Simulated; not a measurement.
# Phonons of SiBi (built on the SnSb structure) against volume

Does SiBi (built on the SnSb structure) expand much on heating, by its phonons?

Program: an electronic-structure code. Level of theory: DFT PBE+D4, scalar-relativistic, plane waves, PAW. Values are calculated unless marked as measured.

The structure was built from a prototype and need not be the compound's stable phase.

### Step 1. The system as given

It takes space group Fm-3m (No. 225, cubic). Conventional cell: a = 5.795 Å, b = 5.795 Å, c = 5.795 Å, α = 90.00°, β = 90.00°, γ = 90.00°. Nearest to Si lie 6 Bi at 2.90 Å. Nearest to Bi lie 6 Si at 2.90 Å. Farther neighbours, and contacts between anions beyond the nearest, are not listed.

### Step 2. The dispersion

Stability and thermal properties need the whole zone. Linear response on a 3×3×3 q mesh gives force constants as far as a supercell of that size would.

Input file input.yaml:

```yaml
crystal:
  lattice:
    - [2.048674519, 1.1828011595, 3.3460871524]
    - [-2.048674519, 1.1828011595, 3.3460871524]
    - [0.0, -2.3656071955, 3.3460854286]
  atoms:
    - { symbol: Si, position: [0.0, 0.0, 0.0] }
    - { symbol: Bi, position: [0.5, 0.5, 0.5] }
kpoints:
  mp_grid: { grid: [12, 12, 12] }
hamiltonian:
  xc: pbe
  dispersion: d4
scf:
  occupations: { method: methfessel_paxton, width: 0.15 }
output:
  eigenvalues: true
phonons:
  method: dfpt
  qmesh: [3, 3, 3]
  temperatures: { t_max: 1000, t_step: 50 }
  qpath:
    path:
      - [[0.0, 0.0, 0.0], [0.5, 0.50006127, 6.128e-05], [0.62501532, 0.62509191, 0.2500766]]
      - [[0.75004596, 0.37513788, 0.37509192], [0.0, 0.0, 0.0], [0.50003064, 0.50009192, 0.50006128], [0.75003064, 0.50012256, 0.25009192], [0.5, 0.50006127, 6.128e-05]]
    npoints: 10
```

On the command line:

```bash
dft run input.yaml --threads 4 --pin off --max-ram 7168MiB --backend cpu --events-out ev --progress --plain --runs-dir out
```

Log:

```text
Engine: dft, x86_64-unknown-linux-gnu
Pseudopotentials: kind: paw
Pseudopotential: Si, paw, valence charge 4, recommended cutoff 420 eV (normal), Si.paw
Pseudopotential: Bi, paw, valence charge 15, recommended cutoff 420 eV (normal), Bi.paw
Functional definition: PBE
  parameter kappa = 0.804
  parameter beta = 0.066725
  exchange = pbe_x(kappa = kappa, mu = beta*pi^2/3)
  correlation = pbe_c(beta = beta)
Crystal: 2 atoms, lattice volume = 48.649 Å³
Basis set: ecut = 420 eV, 941 PW (Γ), exchange–correlation on 60×60×60 points (8 copies of the dense FFT grid, shifted against one another)
Bands: 14, of which v1, the nominal top of the filled ones, is band 10 counted from 1 (9 counted from 0)
Symmetry: 12 space group operations
k-points: 189 of 1728
Non-local potential: Si, projectors of the file, l = 0: 2, l = 1: 2, l = 2: 2
Non-local potential: Bi, projectors of the file, l = 0: 2, l = 1: 2, l = 2: 2, l = 3: 2
PAW form: soft (Blöchl's): semilocal exchange-correlation on the pseudo side does not see the compensation charge
PAW one-centre angular grid: Si, 110 points (default); XC on 64 Gauss nodes
PAW one-centre angular grid: Bi, 590 points (default); XC on 64 Gauss nodes
Initial density: superposition of atomic densities (neutral atoms: chi_scale 0, normalization atom), corrected by the library's trained network
Initial wavefunctions: pseudopotential atomic-orbital guess
Functional: x = pbe(κ = 0.804, μ = 0.219515), c = pbe(β = 0.066725)
SCF iter   1: F=—  HF=-13032.406360 eV  |F-HF|=—  |Δ(HF+E_count)|=         —  Δρ=9.62e-4  dr2=3.84e-4  ethr=1.77e-3  ⟨swp⟩=5.5  Hψ=14928  notcnv=0
preconditioner: auto → Kerker (q_TF=auto, 2.333 Å⁻¹)  [metal: Δε(μ)=0.001 eV  Ē_g=18.696 eV  σ=0.150 eV  W_gap=0.00  n_scr=14 (ndim 8)  ℏωp=23.2 eV  f_vac=0.000  D(μ)=1.05/eV (n_scr^D=8)]
SCF iter   2: F=—  HF=-13032.405686 eV  |F-HF|=—  |Δ(HF+E_count)|=   6.74e-4  S|Δr|=    0.00e0  Δρ=5.34e-4  dr2=1.40e-4  ethr=2.02e-6  ⟨swp⟩=2.3  Hψ=5997  notcnv=0
SCF iter   3: F=—  HF=-13032.405781 eV  |F-HF|=—  |Δ(HF+E_count)|=   9.55e-5  S|Δr|=    0.00e0  Δρ=2.54e-4  dr2=3.03e-5  ethr=7.35e-7  ⟨swp⟩=2.9  Hψ=4427  notcnv=0
SCF iter   4: F=—  HF=-13032.405811 eV  |F-HF|=—  |Δ(HF+E_count)|=   3.00e-5  S|Δr|=    0.00e0  Δρ=6.68e-5  dr2=3.15e-6  ethr=1.60e-7  ⟨swp⟩=2.1  Hψ=3318  notcnv=0
SCF iter   5: F=—  HF=-13032.405812 eV  |F-HF|=—  |Δ(HF+E_count)|=   3.72e-7  S|Δr|=    0.00e0  Δρ=2.00e-5  dr2=2.29e-7  ethr=1.66e-8  ⟨swp⟩=2.0  Hψ=3263  notcnv=0
SCF iter   6: F=—  HF=-13032.405810 eV  |F-HF|=—  |Δ(HF+E_count)|=   1.35e-6  S|Δr|=    0.00e0  Δρ=5.26e-6  dr2=1.47e-8  ethr=1.21e-9  ⟨swp⟩=2.0  Hψ=3460  notcnv=0
SCF iter   7: F=—  HF=-13032.405810 eV  |F-HF|=—  |Δ(HF+E_count)|=   5.34e-9  S|Δr|=    0.00e0  Δρ=1.73e-6  dr2=1.61e-9  ethr=7.75e-11  ⟨swp⟩=2.4  Hψ=4242  notcnv=0
SCF iter   8: F=—  HF=-13032.405810 eV  |F-HF|=—  |Δ(HF+E_count)|=  7.08e-10  S|Δr|=    0.00e0  Δρ=4.68e-7  dr2=1.24e-10  ethr=8.47e-12  ⟨swp⟩=2.7  Hψ=4515  notcnv=0
SCF iter   9: F=—  HF=-13032.405810 eV  |F-HF|=—  |Δ(HF+E_count)|=  6.73e-11  S|Δr|=    0.00e0  Δρ=1.36e-7  dr2=1.04e-11  ethr=1.00e-12  ⟨swp⟩=2.0  Hψ=4412  notcnv=0
SCF iter  10: F=-13032.405810 eV  HF=-13032.405810 eV  |F-HF|=3.64e-12  |Δ(HF+E_count)|=  1.82e-12  S|Δr|=    0.00e0  Δρ=3.63e-9  dr2=4.77e-15  ethr=1.00e-12  ⟨swp⟩=6.5  Hψ=11561  notcnv=0
SCF 1 converged in 10 iterations: F = -13032.405810 eV  dr2 = 4.77e-15
  greatest PAW one-centre occupation: 0.987 electrons in one spin orbital (limit 2), on the Bi atom at site 1 (counted from 0), in its partial waves of l = 2
phonons: the bands overlap, so this run is a metal and interpolates without the dipole-dipole term. If the crystal is really an insulator or semiconductor, its LO-TO splitting is missing
NSCF: frozen V_eff on 189 k-points
WARN: eigensolver did not converge in 18 slots of this pass, the one above among them; of largest residual over every band (k=6): 1 band(s) unlocked (lowest unlocked band 13, counted from 0; max residual 3.98e-3 eV among the unlocked bands, 3.98e-3 eV over every band); of lowest unlocked band (k=0): band 13
NSCF: frozen V_eff on 476 k-points
DFPT response loops at q = (0, 0, 0) (fractional): preconditioner auto → Kerker (q_TF=auto, 2.333 Å⁻¹) (partly filled bands, converged f_vac=0.000); β = 1.00, the filter's whole step (`scf.mixing.beta` (0.50) is not read by the response loops under this deck's `scf.mixing.preconditioner`; to damp them name `kerker` or `kerker_dos`, under which they read `scf.mixing.beta`, and type it under 1.00, their step now; both keys bind the ground state too); Broyden in place of MSR1
NSCF: frozen V_eff on 1872 k-points
DFPT response loops at q = (0, 0, 0.333333) (fractional): mixed as the last ones told, above
NSCF: frozen V_eff on 3456 k-points
DFPT response loops at q = (0, 0.333333, 0.333333) (fractional): mixed as the last ones told, above
NSCF: frozen V_eff on 3456 k-points
DFPT response loops at q = (0, 0.333333, -0.333333) (fractional): mixed as the last ones told, above
NSCF: frozen V_eff on 1872 k-points
DFPT response loops at q = (0.333333, 0.333333, 0.333333) (fractional): mixed as the last ones told, above
NSCF: frozen V_eff on 1872 k-points
DFPT response loops at q = (0.333333, 0.333333, -0.333333) (fractional): mixed as the last ones told, above
SCF converged after 10 iterations
Stability not checked: this state was not tested for a lower state beside it, because cold or Methfessel-Paxton smearing, or corrected tetrahedra, fill the levels in a way that the test cannot read (fill_not_monotonic; see scf.lower_state_search)
Free energy (F): -13032.405810 eV
Harris-Foulkes:  -13032.405810 eV  (|F-HF|=3.64e-12)
Internal energy: -13032.405282 eV  (E = F + TS)
E sigma→0 (E₀):  -13032.405678 eV
Entropy (-TS):   -0.000528 eV (-0.264 meV/atom)
Fermi energy:    10.268246 eV
--- Per-component energies (eV) ---
  E_band       = -80.770197
  E_kinetic    = 341.757885
  E_local      = -1554.733831  (includes V_loc(G=0)·N_el)
  E_nonlocal   = 586.340670
  E_hartree    = 512.655907
  E_xc         = -206.062664
  E_vxc        = -190.547502  (∫ρ·V_xc dr)
  E_paw        = -11176.114748  (= ΣΔE_a)
  E_vpaw       = -288.898808  (= ΣTr[D̂ρ^β])
  E_aug_tail   = -0.000428  (compensation charges beyond the density's cutoff)
  E_ewald      = -1535.313975
  E_disp       = -0.934100  (pairwise vdW)
  E_smearing   = -0.000528  (= −TS)
  E_closure    = 0.000000  (closes the sum)
  Σ components = -13032.405810   (vs F -13032.405810, Δ=0.00e0)
--- Band table (eV; the first three rows and the last of 189) ---
  k-point 0: bands = [... 6 lower, 7.5457, 9.5580, 9.5605, 9.5605, 15.1710, 15.1710, 15.1718, 15.7061]
  k-point 1: bands = [... 6 lower, 6.9008, 9.5653, 9.5674, 9.9856, 14.6476, 14.6481, 14.7446, 15.7133]
  k-point 2: bands = [... 6 lower, 5.6822, 9.5977, 9.5997, 10.5581, 13.6940, 13.6941, 13.9898, 15.8921]
  k-point 188: bands = [... 6 lower, 1.6960, 10.3500, 10.3500, 10.8422, 10.8422, 11.4971, 11.6983, 19.5913]
--- Phonons (Γ-DFPT): 4 representative perturbations + reference (Σ response iterations 12) ---
  ASR residual: 3.207e-6 → 0.000e0 eV/Å²; symmetrization residual: 3.522e-5 eV/Å²
  pairwise dispersion correction: d4 (s6 = 1.0, s8 = 0.95948085, s9 = 1.0, a1 = 0.38574991, a2_bohr = 4.80688534), with the weights of each atom's references fixed at the reference crystal's, and the forces and stress that the weights' published response gives there kept as a pressure on the atom's counted neighbours (hamiltonian.dispersion)
  ASR residual per site (eV/Å²): 1.70e-6 3.21e-6
  Γ frequencies (cm⁻¹): 0.00 0.00 0.00 142.72 142.91 142.91
--- Phonons (arbitrary-q DFPT): 6 irreducible q on the 3×3×3 mesh ---
  q = [0.0000, 0.0000, 0.0000] (star 1, of the zone-centre solve; hermiticity 1.89e-5, symmetrization 9.47e-6): -0.00 -0.00 0.00 142.72 142.91 142.91
  q = [0.0000, 0.0000, 0.3333] (star 6, 6 solved perturbations on 936 of 1728 k-point pairs; hermiticity 8.98e-7, symmetrization 1.97e-11): 67.68 67.69 86.21 198.27 198.31 238.89
  q = [0.0000, 0.3333, 0.3333] (star 6, 4 solved perturbations in 5328 linear systems a pass and spin channel, the states on 1728 of 1728 k-point pairs; hermiticity 7.77e-4, symmetrization 3.88e-4): 30.31 30.32 80.91 129.99 130.10 221.23
  q = [0.0000, 0.3333, -0.3333] (star 6, 4 solved perturbations in 5208 linear systems a pass and spin channel, the states on 1728 of 1728 k-point pairs; hermiticity 5.78e-4, symmetrization 2.89e-4): 48.54 72.28 82.20 174.58 201.89 221.07
  q = [0.3333, 0.3333, 0.3333] (star 2, 4 solved perturbations in 2600 linear systems a pass and spin channel, the states on 936 of 1728 k-point pairs; hermiticity 6.44e-4, symmetrization 3.22e-4): 67.65 67.65 86.19 198.21 198.21 238.87
  q = [0.3333, 0.3333, -0.3333] (star 6, 6 solved perturbations on 936 of 1728 k-point pairs; hermiticity 7.91e-7, symmetrization 1.84e-11): 48.54 72.27 82.19 174.58 201.88 221.10
  sum rule: each row above includes the acoustic sum rule's correction from the zone centre's row sums; it moved no ω² by more than (0.13 cm⁻¹)²
  mesh force constants: q→R imaginary residual 1.22e-16; ASR residual 3.207e-6 → 0.000e0 eV/Å²; symmetrization residual 2.665e-15 eV/Å²
  interpolated dispersion: 62 rows × 6 modes
  density of states and harmonic sums: on the 18×18×18 q-mesh, interpolated from the force constants of a 3×3×3 supercell (no non-analytic term)
  largest difference from the sums on the solved wave vectors: F 2.14e-2 eV, S 2.71e-5 and C_V 5.63e-6 eV/K
  zero-point energy: 0.047469 eV/cell   skipped modes (ω ≤ 0): 34, of them read as no rigid motion or as one in doubt: 31 (4.527e-2 modes/cell left out, lowest -20.37 cm⁻¹)   left out of the sums: 7.63e-3 of the cell's modes: C_V's classical limit lies that fraction below 3 k_B per atom; for a crystal, a wire or a layer, F and S can be off by more, and a phonons.interpolated_qmesh denser along its periods is the remedy for the sampling
```

It took 4.4 min on 4 threads of Intel Xeon 6975P-C (Granite Rapids), shared host; peak memory 3 GiB.

The column dr2 measures how far the density is from self-consistency, as an energy; F and HF (Harris–Foulkes) agree once it is small.

Read from the output:

| Quantity | Value |
| --- | --- |
| volume per atom | 24.32 Å³ |
| gap on the k-mesh | 0 eV |
| sum-rule residual before enforcement | 3.21e-6 eV/Å² |
| lowest frequency on the path | -20.43 cm⁻¹ |
| point group | -3m |
| highest frequency on path, mesh or solved points | 265 cm⁻¹ |
| highest optical mode at the zone centre (no LO-TO term) | 142.9 cm⁻¹ |
| lowest optical zone-centre mode | 142.7 cm⁻¹ |
| lowest mode on the q mesh (acoustic modes at Γ apart) | 30.31 cm⁻¹ |

Frequencies (cm⁻¹) solved at each irreducible wavevector; negative means imaginary. Frequencies by wavevector, by row:

| q in reciprocal lattice units | star | mode 1 | mode 2 | mode 3 | mode 4 | mode 5 | mode 6 |
| --- | --- | --- | --- | --- | --- | --- | --- |
| 0 0 0 | 1 | 0 | 0 | 0 | 142.7 | 142.9 | 142.9 |
| 0 0 0.3333 | 6 | 67.7 | 67.7 | 86.2 | 198.3 | 198.3 | 238.9 |
| 0 0.3333 0.3333 | 6 | 30.3 | 30.3 | 80.9 | 130 | 130.1 | 221.2 |
| 0 0.3333 -0.3333 | 6 | 48.5 | 72.3 | 82.2 | 174.6 | 201.9 | 221.1 |
| 0.3333 0.3333 0.3333 | 2 | 67.7 | 67.7 | 86.2 | 198.2 | 198.2 | 238.9 |
| 0.3333 0.3333 -0.3333 | 6 | 48.5 | 72.3 | 82.2 | 174.6 | 201.9 | 221.1 |

Symmetry leaves 6 wavevectors to solve. The lowest mode among them, the acoustic zeros apart, lies at q = (0, 0.333, 0.333) and is real, 30.3 cm⁻¹. Between them the interpolated path dips to 20i cm⁻¹.

### Step 3. Relaxing at another volume, volume ratio 0.97

The volume is scaled by 0.97 and held, while shape and atoms relax as far as symmetry allows. The modes can then be followed against volume.

input.yaml, the sections that differ from step 2:

```yaml
crystal:
  lattice:
    - [2.0279794221, 1.1708528561, 3.3122859813]
    - [-2.0279794221, 1.1708528561, 3.3122859813]
    - [0.0, -2.3417105396, 3.3122842749]
  atoms:
    - { symbol: Si, position: [0.0, 0.0, 0.0] }
    - { symbol: Bi, position: [0.5, 0.5, 0.5] }
output:
  forces: true
  stress: true
  eigenvalues: true
relax:
  adjacent_minimum: "off"
  f_tol: 0.001
  max_steps: 60
  cell: { stress_tol: 0.01, fix: [volume] }
# kpoints, hamiltonian, scf: as in step 2
# phonons: removed
```

Log:

```text
[...]
Crystal: 2 atoms, lattice volume = 47.190 Å³
Basis set: ecut = 420 eV, 941 PW (Γ), exchange–correlation on 60×60×60 points (8 copies of the dense FFT grid, shifted against one another)
Bands: 14, of which v1, the nominal top of the filled ones, is band 10 counted from 1 (9 counted from 0)
Symmetry: 12 space group operations
[...]
k-points: 189 of 1728
[...]
--- Relaxed structure (1 steps of the walk, 1 accepted, 1 SCFs on fresh bases) ---
  F+E_penalty+E_count = -13032.39587568 eV   max|allowed force component| = 3.353e-29 eV/Å   (the final SCF, on the basis selected at the relaxed cell)
  cell:  # Å, volume = 47.1895 Å³
    - [2.027979, 1.170853, 3.312286]
    - [-2.027979, 1.170853, 3.312286]
    - [0.0, -2.341711, 3.312284]
  atoms:
    - { symbol: Si, position: [0.0, 0.0, 0.0] }
    - { symbol: Bi, position: [0.500000, 0.500000, 0.5] }
[key lines of the parts left out:]
SCF converged after 6 iterations
Free energy (F): -13032.395876 eV
Fermi energy:    10.734278 eV
P = ⅓ Tr σ = 2.2381 GPa (22.381 kbar)
```

It took 3.1 s on 4 threads; peak memory 0.49 GiB.

Little changed from the start: no atom moved by 0.005 Å and no cell edge by 0.1 %.

Numbers from this step:

- pressure: 2.238 GPa
- volume per atom: 23.59 Å³

### Step 4. Phonons at the other volume, volume ratio 0.97

The phonons are repeated at this volume on the same meshes, so that differences come from the volume alone.

input.yaml, the sections that differ from step 3:

```yaml
output:
  eigenvalues: true
phonons:
  method: dfpt
  qmesh: [3, 3, 3]
  temperatures: { t_max: 1000, t_step: 50 }
  qpath:
    path:
      - [[0.0, 0.0, 0.0], [0.5, 0.50006127, 6.128e-05], [0.62501532, 0.62509191, 0.2500766]]
      - [[0.75004596, 0.37513788, 0.37509192], [0.0, 0.0, 0.0], [0.50003064, 0.50009192, 0.50006128], [0.75003064, 0.50012256, 0.25009192], [0.5, 0.50006127, 6.128e-05]]
    npoints: 10
# crystal, kpoints, hamiltonian, scf: as in step 3
# relax: removed
```

Log:

```text
[...]
Crystal: 2 atoms, lattice volume = 47.190 Å³
Basis set: ecut = 420 eV, 941 PW (Γ), exchange–correlation on 60×60×60 points (8 copies of the dense FFT grid, shifted against one another)
Bands: 14, of which v1, the nominal top of the filled ones, is band 10 counted from 1 (9 counted from 0)
Symmetry: 12 space group operations
k-points: 189 of 1728
[...]
SCF iter   1: F=—  HF=-13032.396380 eV  |F-HF|=—  |Δ(HF+E_count)|=         —  Δρ=1.00e-3  dr2=4.11e-4  ethr=1.77e-3  ⟨swp⟩=5.5  Hψ=14872  notcnv=0
[...]
SCF iter   9: F=-13032.395876 eV  HF=-13032.395876 eV  |F-HF|=1.27e-11  |Δ(HF+E_count)|=  4.55e-11  S|Δr|=    0.00e0  Δρ=1.18e-7  dr2=7.26e-12  ethr=1.00e-12  ⟨swp⟩=5.1  Hψ=12927  notcnv=0
SCF 1 converged in 9 iterations: F = -13032.395876 eV  dr2 = 7.26e-12
[...]
NSCF: frozen V_eff on 189 k-points
[...]
SCF converged after 9 iterations
[...]
Free energy (F): -13032.395876 eV
[...]
Internal energy: -13032.395082 eV  (E = F + TS)
E sigma→0 (E₀):  -13032.395677 eV
Entropy (-TS):   -0.000794 eV (-0.397 meV/atom)
Fermi energy:    10.734279 eV
[...]
--- Band table (eV; the first three rows and the last of 189) ---
  k-point 0: bands = [... 6 lower, 8.2411, 9.9936, 9.9962, 9.9962, 15.7586, 15.7586, 15.7594, 16.1516]
  k-point 1: bands = [... 6 lower, 7.5034, 10.0003, 10.0025, 10.5008, 15.2042, 15.2047, 15.2935, 16.1846]
  k-point 2: bands = [... 6 lower, 6.1935, 10.0314, 10.0334, 11.1216, 14.2171, 14.2172, 14.5277, 16.3743]
  k-point 188: bands = [... 6 lower, 1.9912, 10.7880, 10.7880, 11.2985, 11.2985, 12.0511, 12.2100, 20.0859]
[...]
ASR residual: 2.412e-4 → 0.000e0 eV/Å²; symmetrization residual: 3.612e-5 eV/Å²
[...]
ASR residual per site (eV/Å²): 4.15e-5 2.41e-4
  Γ frequencies (cm⁻¹): 0.00 0.00 0.00 159.14 159.32 159.32
--- Phonons (arbitrary-q DFPT): 6 irreducible q on the 3×3×3 mesh ---
[...]
interpolated dispersion: 62 rows × 6 modes
[...]
```

Run time: 3.7 min. Hardware: 4 threads; peak memory 2.9 GiB; 14 min of CPU time.

This step gave:

* sum-rule residual before enforcement: 2.41e-4 eV/Å²
* lowest frequency on the path: -20.69 cm⁻¹
* highest frequency on path, mesh or solved points: 277.6 cm⁻¹
* highest optical mode at the zone centre (no LO-TO term): 159.3 cm⁻¹
* lowest optical zone-centre mode: 159.1 cm⁻¹
* lowest mode on the q mesh (acoustic modes at Γ apart): 29.81 cm⁻¹

Frequencies (cm⁻¹) solved at each irreducible wavevector; negative means imaginary. Frequencies by wavevector, by row:

| q in reciprocal lattice units | star | mode 1 | mode 2 | mode 3 | mode 4 | mode 5 | mode 6 |
| --- | --- | --- | --- | --- | --- | --- | --- |
| 0 0 0 | 1 | 0 | 0 | 0 | 159.1 | 159.3 | 159.3 |
| 0 0 0.3333 | 6 | 72.1 | 72.1 | 91 | 211.2 | 211.3 | 251.8 |
| 0 0.3333 0.3333 | 6 | 29.8 | 29.8 | 84.4 | 148.8 | 148.9 | 234 |
| 0 0.3333 -0.3333 | 6 | 49 | 76 | 86.5 | 192.8 | 215 | 233.9 |
| 0.3333 0.3333 0.3333 | 2 | 72.1 | 72.1 | 90.9 | 211.2 | 211.2 | 251.8 |
| 0.3333 0.3333 -0.3333 | 6 | 48.9 | 76 | 86.5 | 192.8 | 215 | 234 |

The highest optical mode at the zone centre (no LO-TO term) is 159.3 cm⁻¹, +16.4 cm⁻¹ against the base run.

### Step 5. Relaxing at another volume, volume ratio 1.03

The volume is scaled by 1.03 and held, while shape and atoms relax as far as symmetry allows. The modes can then be followed against volume.

input.yaml, the sections that differ from step 4:

```yaml
crystal:
  lattice:
    - [2.0689597444, 1.1945128237, 3.3792188829]
    - [-2.0689597444, 1.1945128237, 3.3792188829]
    - [0.0, -2.3890305723, 3.379217142]
  atoms:
    - { symbol: Si, position: [0.0, 0.0, 0.0] }
    - { symbol: Bi, position: [0.5, 0.5, 0.5] }
output:
  forces: true
  stress: true
  eigenvalues: true
relax:
  adjacent_minimum: "off"
  f_tol: 0.001
  max_steps: 60
  cell: { stress_tol: 0.01, fix: [volume] }
# kpoints, hamiltonian, scf: as in step 4
# phonons: removed
```

Log:

```text
[...]
Crystal: 2 atoms, lattice volume = 50.108 Å³
Basis set: ecut = 420 eV, 941 PW (Γ), exchange–correlation on 60×60×60 points (8 copies of the dense FFT grid, shifted against one another)
Bands: 14, of which v1, the nominal top of the filled ones, is band 10 counted from 1 (9 counted from 0)
Symmetry: 12 space group operations
[...]
k-points: 189 of 1728
[...]
k-point 188: bands = [... 6 lower, 1.4158, 9.9358, 9.9358, 10.4125, 10.4125, 10.9772, 11.2112, 19.1223]
--- Relaxed structure (1 steps of the walk, 1 accepted, 1 SCFs on fresh bases) ---
[...]
cell:  # Å, volume = 50.1084 Å³
    - [2.068960, 1.194513, 3.379219]
    - [-2.068960, 1.194513, 3.379219]
    - [0.0, -2.389031, 3.379217]
  atoms:
    - { symbol: Si, position: [0.0, 0.0, 0.0] }
    - { symbol: Bi, position: [0.500000, 0.500000, 0.5] }
[key lines of the parts left out:]
SCF converged after 6 iterations
Free energy (F): -13032.396974 eV
Fermi energy:    9.829393 eV
P = ⅓ Tr σ = -1.8901 GPa (-18.901 kbar)
```

Run time: 2.8 s. Hardware: 4 threads; peak memory 0.5 GiB; 9.4 s of CPU time.

Little changed from the start: no atom moved by 0.005 Å and no cell edge by 0.1 %.

This step gave:

```yaml
pressure: -1.890 GPa
volume_per_atom: 25.05 Å³
```

(Continued in part 2 of 2.)

[Long decimals in the printed logs are rounded to 6 places.]

[Logs are printed without paths, hosts, clocks, repeated set-up lines and the standing remarks that a program may print on its own settings, such as how far it seeks lower states.]

[Hosts, paths, dates, database ids (printed as entryN), source tags and the programs' standing remarks are cut or masked in the printed files.]

[Where the starting crystal was built by hand or by swapping elements, it need not be the compound's stable phase.]
